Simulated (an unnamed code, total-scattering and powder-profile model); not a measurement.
# BaMn3: what the settings do to G(r)

Space group Pm-3m (no. 221), a = 4.2144 Å.

| site | atom | x | y | z |
| --- | --- | --- | --- | --- |
| 1a | Ba | 0 | 0 | 0 |
| 3c | Mn | 1/2 | 1/2 | 0 |

A made-up structure: cell and coordinates come from a PBEsol relaxation of a made-up starting structure.

Simulated PDF in the usual small-box form: Gaussian pair peaks weighted by bi bj/⟨b⟩² (atomic numbers for X-rays), the baseline −4πρ₀r, resolution damping and a Fourier cut at Qmax. Base settings: neutron weights, Uiso Ba 0.0033, Mn 0.0046 Å², Qmax 25 Å⁻¹, Qdamp 0.01 Å⁻¹, Qbroad 0.02 Å⁻¹, δ₂ 0 Å², r up to 8.0 Å.

Maxima of clear prominence from the shortest distance on (24 at most), r in Å (G in Å⁻²): 4.21 (41.8), 5.96 (58.4), 7.30 (28.9).

Change: Qmax removed.

Maxima: 4.21 (42.6), 5.96 (59.9), 7.30 (29.7). Against the base, the maximum nearest 4.21 Å goes from 41.8 to 42.6 Å⁻² (shells may merge or split there), the r.m.s. of G beyond 5.6 Å goes from 20.63 to 20.65, the largest change of G is +1.7 Å⁻², at 8.0 Å and the ripple well below the shortest distance goes from 0.07 to 0.00. Qmax sets the resolution: a lower cut widens all peaks alike and adds ripples of period 2π/Qmax.

Change: Qmax to 16.

Maxima: 3.29 (1.3), 3.69 (0.6), 4.21 (34.8), 4.77 (-0.5), 5.47 (2.5), 5.96 (51.9), 6.40 (-0.6), 7.29 (24.8). Against the base, the maximum nearest 4.21 Å goes from 41.8 to 34.8 Å⁻² (shells may merge or split there), the r.m.s. of G beyond 5.6 Å goes from 20.63 to 20.06, the largest change of G is -7.2 Å⁻², at 5.7 Å and the ripple well below the shortest distance goes from 0.07 to 0.29. Qmax sets the resolution: a lower cut widens all peaks alike and adds ripples of period 2π/Qmax.

Change: the radiation to x-rays.

Maxima: 2.98 (14.1), 4.22 (4.3), 5.16 (15.1), 5.96 (6.3), 6.66 (9.7), 7.30 (1.1), 7.88 (19.1). Against the base, the maximum nearest 4.21 Å goes from 41.8 to 4.3 Å⁻² (shells may merge or split there), the r.m.s. of G beyond 5.6 Å goes from 20.63 to 6.09 and the largest change of G is +56.6 Å⁻², at 7.9 Å. Distances stay, weights change with bi bj. Mn scatters neutrons with a negative length, so pairs with the other elements lower G in the neutron run, where the deepest near point is -38.1 Å⁻² at 7.89 Å.

Change: δ₂ to 3.

Maxima: 3.19 (0.4), 4.21 (45.4), 5.96 (60.7), 7.30 (29.7). Against the base, the maximum nearest 4.21 Å goes from 41.8 to 45.4 Å⁻² (shells may merge or split there), the r.m.s. of G beyond 5.6 Å goes from 20.63 to 21.03, the largest change of G is +3.6 Å⁻², at 4.2 Å and the ripple well below the shortest distance goes from 0.07 to 0.11. δ₂ narrows mostly the nearest peaks, as correlated motion does.

**Question.** One more setting was changed from the base, and the maxima became 4.21 (36.8), 5.96 (45.3), 7.30 (19.7). Which, and how?

Against the base, the maximum nearest 4.21 Å goes from 41.8 to 36.8 Å⁻² (shells may merge or split there), the r.m.s. of G beyond 5.6 Å goes from 20.63 to 15.03 and the largest change of G is +13.7 Å⁻², at 7.9 Å. The change: Qdamp to 0.12. Qdamp scales G by exp(−(Qdamp r)²/2), so it lowers the near peaks least.

Measured cost of a run of the study that this comes from (unnamed code, cell relaxation, PBEsol, spin-polarised, BaMn3, 4 atoms, k-mesh 6×6×6, cutoff 420 eV): 7.1 s on 4 threads of Intel Xeon 6975P-C (Granite Rapids), shared host.

[A formula made up here can match a known compound.]
